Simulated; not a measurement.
# Metal on semiconductor: SiC/Be2C/NbN, part 3 of 3

Aim: where the metal's Fermi level sits in the semiconductor's gap in SiC/Be2C/NbN, and what the stack passes. The semiconductor is SiC zinc blende(111), undoped, with its far face capped by hydrogen, and the metal is NbN rock salt(111), with Be2C fluorite(111) between them (whole trilayers). After relaxation the nearest pair at the metal is N–Be at 1.71 Å, along the normal. The common net has a side of 3.097 Å, which strains the semiconductor by +0.0 %, the layer between by +1.1 % and the metal by -0.9 %, against typed lattice constants near PBE's. The first steps treat the bulk crystals alone.

PBE DFT, plane waves, PAW files (the session's first sound run).

So far. Step 7 (The contact's transmission, atomic planes in the …): The semiconductor's channels close between -0.95 and +0.50 eV. In the worse lead the potential repeats within 77 meV, which the program flags as too much for a lead, so the metal lead, which has this step, is on the short side. At one or more of this run's solves the program warned of density in the dipole ramp over its bound, where dipole, forces and levels can be off.

## (9) The first cell with another functional (continued)

Projected DOS an atom over height of the atomic layer and energy from the Fermi level. Layers: H C Si C Si C Si C Si C Si C Si C Si Be C Be Be C Be N Nb N Nb N Nb N Nb N Nb N Nb N Nb; projections on atoms miss part of the total, and the computed bands can run out at the top of the range; a column is the mean of 3 neighbouring layers, the last of those left over.

Ten even steps from '0' (0.00 states/eV) to '9' (1.52 states/eV), each cell a mean:
```
112110033333
111110024344
112110014234
100010002223
011110036343
000000057476
000000048597
000000037477
000000034354
000000023244
000020123236
000011312126
110101212124
122211102122
242321111111
242422131111
243422150000
243331130000
232321130100
222221122222
222221143334
222221077968
```
Columns: height of the atomic layer (Å) from 7.94 to 47.7 (not evenly spaced); rows upwards: energy from the Fermi level (eV) from -6 to 5.

The semiconductor's channels close between -0.85 and +0.50 eV. In the worse lead the potential repeats within 77 meV, which the program flags as too much for a lead, so the metal lead, which has this step, is on the short side. At one or more of this run's solves the program warned of density in the dipole ramp over its bound, where dipole, forces and levels can be off.

## (10) A repeat with changed settings

This step: PBE DFT, plane waves, PAW files; ballistic transmission by layer matching between semi-infinite leads; changed: kpoints.mp_grid.grid = [10, 10, 1].

It is meant to test whether the SCF mesh is converged. Where the input is shown as a difference, that is against the step before, not the twin.

input.yaml

```yaml
crystal:
  lattice:
    - [3.097, 0.0, 0.0]
    - [-1.5485, 2.6820806755, 0.0]
    - [0.0, 0.0, 55.371025849]
  atoms:
    - { symbol: C, position: [0.66666667, 0.33333333, 0.1462858937] }
    - { symbol: Si, position: [0.0, 0.0, 0.15770178] }
    - { symbol: C, position: [0.0, 0.0, 0.1919536846] }
    - { symbol: Si, position: [0.33333333, 0.66666667, 0.2033695709] }
    - { symbol: C, position: [0.33333333, 0.66666667, 0.2376214755] }
    - { symbol: Si, position: [0.66666667, 0.33333333, 0.2490373618] }
    - { symbol: C, position: [0.66666667, 0.33333333, 0.2832892664] }
    - { symbol: Si, position: [0.0, 0.0, 0.2947051527] }
    - { symbol: C, position: [0.0, 0.0, 0.3289570573] }
    - { symbol: Si, position: [0.33333333, 0.66666667, 0.3403729436] }
    - { symbol: C, position: [0.33333333, 0.66666667, 0.3746248482] }
    - { symbol: Si, position: [0.66666667, 0.33333333, 0.3860407345] }
    - { symbol: C, position: [0.66666667, 0.33333333, 0.4204437689] }
    - { symbol: Si, position: [0.0, 0.0, 0.4316664369] }
    - { symbol: Be, position: [0.33333333, 0.66666667, 0.4745346559] }
    - { symbol: C, position: [0.66666667, 0.33333333, 0.4845148733] }
    - { symbol: Be, position: [0.0, 0.0, 0.4955272583] }
    - { symbol: Be, position: [0.66666667, 0.33333333, 0.5196147653] }
    - { symbol: C, position: [0.0, 0.0, 0.528452955] }
    - { symbol: Be, position: [0.33333333, 0.66666667, 0.5428201497] }
    - { symbol: "N", position: [0.33333333, 0.66666667, 0.5737887381] }
    - { symbol: Nb, position: [0.66666667, 0.33333333, 0.5933939613] }
    - { symbol: "N", position: [0.0, 0.0, 0.6172574248] }
    - { symbol: Nb, position: [0.33333333, 0.66666667, 0.6405594855] }
    - { symbol: "N", position: [0.66666667, 0.33333333, 0.6638615461] }
    - { symbol: Nb, position: [0.0, 0.0, 0.6871636067] }
    - { symbol: "N", position: [0.33333333, 0.66666667, 0.7104656674] }
    - { symbol: Nb, position: [0.66666667, 0.33333333, 0.733767728] }
    - { symbol: "N", position: [0.0, 0.0, 0.7570697887] }
    - { symbol: Nb, position: [0.33333333, 0.66666667, 0.7803718493] }
    - { symbol: "N", position: [0.66666667, 0.33333333, 0.80367391] }
    - { symbol: Nb, position: [0.0, 0.0, 0.8269759706] }
    - { symbol: "N", position: [0.33333333, 0.66666667, 0.8502780312] }
    - { symbol: Nb, position: [0.66666667, 0.33333333, 0.8735800919] }
    - { symbol: H, position: [0.66666667, 0.33333333, 0.1264199081] }
kpoints:
  mp_grid: { grid: [10, 10, 1] }
scf:
  occupations: { method: fermi_dirac, width: 0.1 }
  max_iter: 150
hamiltonian:
  xc: pbe
efield:
  axis: 3
  dipole_correction: true
output:
  transmission:
    kmesh: [18, 18]
    e_range: [-2.5, 2.5]
    de: 0.05
    leads: [[5, 7], [27, 29]]
  dos: { projected: true, e_range: [-6, 5], de: 0.05 }
  write_potential: true
  write_density: true
  volumetric_format: npy
```

Command:

```sh
dft run input.yaml --threads 4 --pin off --max-ram 16384MiB --backend cpu --events-out ev --progress --plain --runs-dir out
```

It took 94 s on 4 threads of Intel Xeon Platinum 8375C at 2.90GHz (Ice Lake), shared host; peak memory 2.1 GiB.

Residual by cycle:

cycle, log10 residual and a bar from the least value:
```
        1        1.3 ##############################
        2        0.9 #############################
        3       -0.2 #########################
        5       -1.7 ####################
        6       -2.0 ##################
        7       -2.4 #################
        8       -3.4 #############
        9       -3.5 #############
       10       -4.6 #########
       12       -5.9 #####
       13       -6.4 ###
       14       -7.2
```

The setting was moved on purpose (kpoints.mp_grid.grid = [10, 10, 1]), yet the run converged, and its energy lies within 1 meV an atom of the base run's, at the same geometry.

The mean transmission between -2.50 and +2.50 eV is 0.0187 against 0.0183 in the twin: a change of +2 %.

The two runs compared:

```csv
quantity,this run,sound run,difference
free energy (eV),-41663.78,-41663.75,-0.0318
Fermi energy (eV),9.5733,9.5773,-0.00401
potential step in the lower lead (meV),14.8,14.7,0.100
potential step in the upper lead (meV),61.1,76.6,-15.5
```

The two runs differ clearly in the potential step in the upper lead: 61.1 meV against 76.6 meV.

## (11) What came out

| Item | Value |
| --- | --- |
| valence edge of the semiconductor lead against the Fermi level, 6 planes | -0.90 eV |
| conduction edge of the semiconductor lead against the Fermi level, 6 planes | +0.50 eV |
| valence edge of the semiconductor lead against the Fermi level, 9 planes | -0.90 eV |
| conduction edge of the semiconductor lead against the Fermi level, 9 planes | +0.50 eV |
| valence edge of the semiconductor lead against the Fermi level, 12 planes | -0.95 eV |
| conduction edge of the semiconductor lead against the Fermi level, 12 planes | +0.50 eV |
| valence edge of the semiconductor lead against the Fermi level, LDA | -0.85 eV |
| conduction edge of the semiconductor lead against the Fermi level, LDA | +0.50 eV |

What this shows: The metal's Fermi level lies in the gap of the semiconductor, 0.50 eV under the first conduction channel and 0.90 eV over the last valence one, as read in the lead, away from the contact; bands can bend on the way there. The edges are read from the typed mesh and energy grid, to 0.05 eV at best. Adding 6 atomic planes to the layer under the metal moves the conduction edge by +0.00 eV, about one grid step or less. LDA moves the edges to -0.85 and +0.50 eV, 1.35 eV apart on the grid against 1.40 eV. The semiconductor is undoped and only a few nanometres thick, with its far face capped by hydrogen. A semilocal functional narrows gaps, and the two barriers add up to the gap, so their sum is too small. No spin-orbit coupling, phonons, disorder or image charges enter; the interfaces are ordered, one cell wide and lattice-matched by strain. Semilocal gaps are too small, which can bring a band edge of the barrier nearer to the Fermi level than it is.

[Logs are printed without paths, hosts, clocks, repeated set-up lines and the standing remarks that a program may print on its own settings, such as how far it seeks lower states.]

[Hosts, paths, dates, database ids (printed as entryN), source tags and the programs' standing remarks are cut or masked in the printed files.]
